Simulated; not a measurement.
## GaSn (hypothetical): electronic free energy of the static lattice less the lowest against volume, fitted and tested on a withheld row

System: GaSn (hypothetical), 1 Sn and 1 Ga in the cell, space group Fm-3m. From the study “GaSn (hypothetical, Fm-3m): phonons against volume”.

Method: DFT PBEsol, scalar-relativistic, plane waves, PAW. Settings shared by all rows: cutoff 420 eV, 12×12×12 k-mesh, Methfessel-Paxton occupations, smearing width 0.15 eV. Imaginary modes appear at V/V0 = 0.97, 0.985, 1, 1.015, 1.03 and 1.05, so too few stable volumes remain for a free-energy fit. In a metal soft modes also hang on the k-mesh and the smearing, which were not converged here.

Each row is one run; the cell is scaled evenly and the fractional positions agree within 0.0002.

The table, with one value held back (times on 4 threads of Arm Neoverse V2, shared host):

| volume (Å³/atom) | electronic free energy of the static lattice less the lowest (meV/atom) | time |
| --- | --- | --- |
| 22.277 | 3.053 | 0.89 s |
| 22.622 | 0.105 | 0.84 s |
| 23.311 | 0.000 | 0.96 s |
| 23.655 | ? | 0.97 s |
| 24.114 | 7.986 | 0.93 s |

**Question.** What electronic free energy of the static lattice less the lowest should the row at volume = 23.655 Å³/atom hold? Fit a suitable law to the other rows.

**Law.** Energy against volume follows the Birch–Murnaghan form, which is a polynomial in the Eulerian strain: second order (which fixes B′ at 4), a parabola in t = (V/23.311)^(−2/3) − 1. In symbols, E = c0 + c1 t + c2 t², with electronic free energy of the static lattice less the lowest in meV/atom.

**Fit.** Least squares on 4 rows gives c0 = -0.027785, c1 = -166.127 and c2 = 8652.67.

| volume (Å³/atom) | t | computed | fit | computed − fit |
| --- | --- | --- | --- | --- |
| 22.277 | 0.030709 | 3.053 | 3.0305 | 0.0225 |
| 22.622 | 0.020203 | 0.105 | 0.1476 | -0.0426 |
| 23.311 | 0 | 0.000 | -0.0278 | 0.0278 |
| 24.114 | -0.022325 | 7.986 | 7.9936 | -0.0076 |

The slope vanishes at t = 0.0096, so the minimum lies at V = 23.311 × (1 + t)^(−3/2) = 22.98 Å³/atom. There B = V d²E/dV² = (4/9)(1 + t)² (d²E/dt²) / V = 54.7 GPa.

**Prediction.** At volume = 23.655 Å³/atom, t = -0.0097186, so the law predicts 2.4040 meV/atom. The computed value is 2.451 meV/atom, 0.0470 above the prediction. The row lies between fitted rows, so this is an interpolation.

[Hosts, paths, dates, database ids (printed as entryN), source tags and the programs' standing remarks are cut or masked in the printed files.]

[A step with changed settings may run another functional than the one named; its input shows which.]
